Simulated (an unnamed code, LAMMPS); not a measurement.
# What went wrong? glassy 77SiO2-12Na2O-12MgO (mol %) (75 atoms)

Program: the unnamed code. The cell: 20 Si, 6 Na, 3 Mg and 46 O.

The input, input.yaml:

```yaml
crystal:
  lattice:
    - [10.02923, 0.0, 0.0]
    - [0.0, 10.02923, 0.0]
    - [0.0, 0.0, 10.02923]
  atoms:
    - { symbol: Si, position: [0.29953, 0.61009, 0.68158] }
    - { symbol: Si, position: [0.0097, 0.51213, 0.41607] }
    - { symbol: Si, position: [0.73242, 0.92126, 0.09579] }
    - { symbol: Si, position: [0.50072, 0.13081, 0.13069] }
    - { symbol: Si, position: [0.97018, 0.2118, 0.0561] }
    - { symbol: Si, position: [0.7871, 0.51086, 0.87157] }
    - { symbol: Si, position: [0.37391, 0.82856, 0.46957] }
    - { symbol: Si, position: [0.2826, 0.38904, 0.46947] }
    - { symbol: Si, position: [0.39065, 0.09338, 0.84471] }
    - { symbol: Si, position: [0.9605, 0.5012, 0.12338] }
    - { symbol: Si, position: [0.49809, 0.51335, 0.88093] }
    - { symbol: Si, position: [0.54257, 0.40672, 0.28904] }
    - { symbol: Si, position: [0.70933, 0.2244, 0.45499] }
    - { symbol: Si, position: [0.84047, 0.81592, 0.82458] }
    - { symbol: Si, position: [0.55592, 0.68276, 0.12866] }
    - { symbol: Si, position: [0.4289, 0.12518, 0.55165] }
    - { symbol: Si, position: [0.31413, 0.88845, 0.18507] }
    - { symbol: Si, position: [0.91226, 0.32407, 0.65388] }
    [... 51 atom lines left out ...]
    - { symbol: O, position: [0.3823, 0.0366, 0.19078] }
    - { symbol: O, position: [0.10763, 0.96611, 0.72405] }
    - { symbol: O, position: [0.88261, 0.41772, 0.78176] }
    - { symbol: O, position: [0.01168, 0.65772, 0.47011] }
    - { symbol: O, position: [0.77728, 0.25157, 0.5995] }
    - { symbol: O, position: [0.02147, 0.21684, 0.69295] }
kpoints:
  mp_grid: { grid: [1, 1, 1] }
hamiltonian:
  xc: pbe
scf:
  occupations: { method: fixed }
  eigensolver: { kind: { support_functions: { accuracy: medium, spacing: 0.45 } } }
  max_iter: 75
output:
  forces: true
```

The run is started by

```bash
> dft run input.yaml --threads 4 --pin off --max-ram 8192MiB --backend cpu --events-out ev --progress --plain --runs-dir out
```

Numbers of over 12 decimals in the logs are rounded to 6 here.

Log:

```text
Warning: scf.eigensolver.kind.support_functions: disabling space-group detection — the functions' gradient is summed over unrotated k-points, so no spatial operation reduces the k-mesh or symmetrises the density; time reversal is kept, so that k and −k are solved as one point where they differ and the mesh holds both, and exact exchange and, on two spinor components, a DFT+U term hold to it where the run has them: [...]
Warning: basis.ecutwfc = 464 eV, auto-derived: no grid that the accuracy of the support functions lays serves the files at the lower one that their records recommend; a deck with other species or settings can derive another value
settings of this run that can trade accuracy for cost: scf.eigensolver.kind.support_functions [...]
Engine: dft, aarch64-unknown-linux-gnu
Pseudopotentials: kind: paw
Pseudopotential: Si, paw, valence charge 4, recommended cutoff 420 eV (normal), Si.paw
Pseudopotential: Na, paw, valence charge 9, recommended cutoff 420 eV (normal), Na.paw
Pseudopotential: Mg, paw, valence charge 10, recommended cutoff 420 eV (normal), Mg.paw
Pseudopotential: O, paw, valence charge 6, recommended cutoff 420 eV (normal), O.paw
[... 5 lines on functional and potentials left out ...]
Crystal: 75 atoms, lattice volume = 1008.795 Å³
Basis set: ecut = 464 eV, 22983 PW (Γ), exchange–correlation on 144×144×144 points (8 copies of the dense FFT grid, shifted against one another)
Bands: 264, of which v1, the nominal top of the filled ones, is band 220 counted from 1 (219 counted from 0)
Symmetry: 1 space group operations
k-points: 1
[... 9 lines on functional and potentials left out ...]
Initial density: superposition of atomic densities (chi_scale 0.1, normalization cell, long waves kept (reshape's long-wave potential 0.97 eV rms))
Initial wavefunctions: pseudopotential atomic-orbital guess
Functional: x = pbe(κ = 0.804, μ = 0.219515), c = pbe(β = 0.066725)
SCF iter   1: F=—  HF=-53407.661816 eV  |F-HF|=—  |Δ(HF+E_count)|=         —  Δρ=9.75e-2  dr2=8.47e1  ethr=1.00e-1
preconditioner: auto → Resta (q_TF=auto, 2.376 Å⁻¹)  ε∞=8.9  [insulator: Δε(μ)=2.173 eV  Ē_g=15.995 eV  n_scr=250 (ndim 8)  ℏωp=22.4 eV  f_vac=0.048  ε∞_Penn≈3.0]
SCF iter   2: F=—  HF=-53453.873730 eV  |F-HF|=—  |Δ(HF+E_count)|=    4.62e1  Δρ=4.92e-2  dr2=2.45e1  ethr=1.92e-2
SCF iter   3: F=—  HF=-53449.239242 eV  |F-HF|=—  |Δ(HF+E_count)|=    4.63e0  Δρ=1.68e-2  dr2=7.49e0  ethr=5.57e-3  κ⁻¹=1.0e0(r=1)
SCF iter   4: F=—  HF=-53447.900729 eV  |F-HF|=—  |Δ(HF+E_count)|=    1.34e0  Δρ=1.13e-2  dr2=2.60e0  ethr=1.70e-3  κ⁻¹=1.8e-1(r=2)
SCF iter   5: F=—  HF=-53447.251611 eV  |F-HF|=—  |Δ(HF+E_count)|=   6.49e-1  Δρ=3.86e-3  dr2=5.04e-1  ethr=5.92e-4  κ⁻¹=1.4e-2(r=3)
SCF iter   6: F=—  HF=-53447.176449 eV  |F-HF|=—  |Δ(HF+E_count)|=   7.52e-2  Δρ=2.12e-3  dr2=7.14e-2  ethr=1.15e-4  κ⁻¹=1.4e-3(r=4)
SCF iter   7: F=—  HF=-53447.213247 eV  |F-HF|=—  |Δ(HF+E_count)|=   3.68e-2  Δρ=8.14e-4  dr2=1.53e-2  ethr=1.62e-5  κ⁻¹=4.9e-4(r=5)
SCF iter   8: F=—  HF=-53447.225348 eV  |F-HF|=—  |Δ(HF+E_count)|=   1.21e-2  Δρ=4.89e-4  dr2=2.95e-3  ethr=3.49e-6  κ⁻¹=3.7e-5(r=6)
SCF iter   9: F=—  HF=-53447.230038 eV  |F-HF|=—  |Δ(HF+E_count)|=   4.69e-3  Δρ=1.49e-4  dr2=3.80e-4  ethr=6.71e-7  κ⁻¹=1.2e-5(r=7)
SCF iter  10: F=—  HF=-53447.232876 eV  |F-HF|=—  |Δ(HF+E_count)|=   2.84e-3  Δρ=9.80e-5  dr2=1.04e-4  ethr=8.63e-8  κ⁻¹=9.1e-6(r=7)
SCF iter  11: F=—  HF=-53447.234808 eV  |F-HF|=—  |Δ(HF+E_count)|=   1.93e-3  Δρ=3.29e-5  dr2=1.17e-5  ethr=2.36e-8  κ⁻¹=3.7e-6(r=7)
SCF iter  12: F=—  HF=-53447.236235 eV  |F-HF|=—  |Δ(HF+E_count)|=   1.43e-3  Δρ=1.33e-5  dr2=2.43e-6  ethr=2.66e-9  κ⁻¹=5.2e-6(r=7)
SCF iter  13: F=-53447.236236 eV  HF=-53447.236236 eV  |F-HF|=1.27e-8  |Δ(HF+E_count)|=   6.88e-7  Δρ=4.59e-6  dr2=5.49e-7  ethr=5.52e-10
SCF 1 converged in 13 iterations: F = -53447.250210 eV  dr2 = 5.49e-7
[...]
SCF converged after 13 iterations
Stability not checked: this state was not tested for a lower state beside it, because the mixer in use, unlike msr1, does not test its closes by its own steps (another_mixer; see scf.mixing.algorithm and scf.lower_state_search)
Free energy (F): -53447.250210 eV
Harris-Foulkes:  -53447.250210 eV  (|F-HF|=1.27e-8)
Internal energy: -53447.250210 eV  (E = F + TS)
E sigma→0 (E₀):  -53447.250210 eV
Fermi energy:    4.492960 eV
--- Per-component energies (eV) ---
  E_band       = -3881.430475
  E_kinetic    = 11043.714170
  E_local      = -36518.965099  (includes V_loc(G=0)·N_el)
  E_nonlocal   = 2753.306874
  E_softening  = -22.465266  (part of E_nonlocal)
  E_grid_corr  = -96.527111  (part of E_nonlocal)
  E_hartree    = 13383.182983
  E_xc         = -5159.585625
  E_vxc        = -6119.050012  (∫ρ·V_xc dr)
  E_paw        = -19747.077519  (= ΣΔE_a)
  E_vpaw       = -1806.860347  (= ΣTr[D̂ρ^β])
  E_aug_tail   = 0.064541  (compensation charges beyond the density's cutoff)
  E_ewald      = -19201.876561
  E_smearing   = -0.000000  (= −TS)
  E_closure    = 0.000000  (closes the sum)
  E_support_correction = -0.013974  (second-order, or where that is not computed along the SCF)
  E_support_correction_error = 2.1e-7  (of E_support_correction; not in F)
  Σ components = -53447.250210   (vs F -53447.250210, Δ=0.00e0)
--- Forces (eV/Å), atoms counted from 1 ---
  atom   1  Si     1.06157139    -0.32482855    -0.06804568
  atom   2  Si     0.67027375    -0.14040342     0.30750360
  atom   3  Si    -0.63098402     0.06790361    -0.73184589
  atom   4  Si    -0.44201847    -1.88477104    -0.28322673
  atom   5  Si    -2.26344629     0.47373735    -0.53421277
  atom   6  Si    -0.07480523     0.60208599     0.01017992
  atom   7  Si     2.43776783    -0.34285516    -1.03687255
  atom   8  Si     0.50315677     0.59947744     0.54030188
  atom   9  Si    -1.28336436    -2.09971545    -0.55177941
  atom  10  Si     0.43055461    -0.83909078    -0.43470790
  atom  11  Si    -0.66760470     0.51300293     0.50820442
  atom  12  Si    -0.90789984    -1.30374612     0.71749420
  atom  13  Si     0.16622734     0.10851345    -0.03751620
  atom  14  Si     0.34858285    -0.50398932     1.44440334
[...]
atom  74  O     -4.60540332     1.48177677     3.61598290
  atom  75  O     -0.22295556     5.44117667    -4.61857012
  max |Σ_I F_I| component: 2.12e1 eV/Å
--- Band table (eV) ---
  k-point 0: bands = ["-70.7815", "-70.4073", "-70.3298", "-48.1028", [... 212 levels ...], "3.3382", "3.3948", "4.0819", "4.4930", "6.8607", "8.4303", "8.6863", "8.9134", "9.1329", "9.2323", "9.3343", "9.6994"]
  guard bands above this table: 36 of the run's 264 bands (output.publish_guard_bands: true publishes all)
settings of this run that can trade accuracy for cost: scf.eigensolver.kind.support_functions [...]
```

It took 35 s on 4 threads of Arm Neoverse V2, shared host; peak memory 1.5 GiB.

Against a sound run (Kohn-Sham DFT, PBE, PAW (set soft_2), plane waves):

- r.m.s. difference of force components: 3148 meV/Å
- longest difference of force vectors: 9258 meV/Å
- force difference over r.m.s. force: 353 %
- energy difference: 1845 meV/atom

**Question.** What is wrong with this input, and how is it mended?

A grid far too coarse: support_functions.accuracy = "medium" and support_functions.spacing = 0.45.

The fix is to leave the spacing at the level's default.

The run converged all the same, so the exit status doesn't show the fault.

[Logs are printed without paths, hosts, clocks, repeated set-up lines and the standing remarks that a program may print on its own settings, such as how far it seeks lower states.]

[Hosts, paths, dates, database ids (printed as entryN), source tags and the programs' standing remarks are cut or masked in the printed files.]
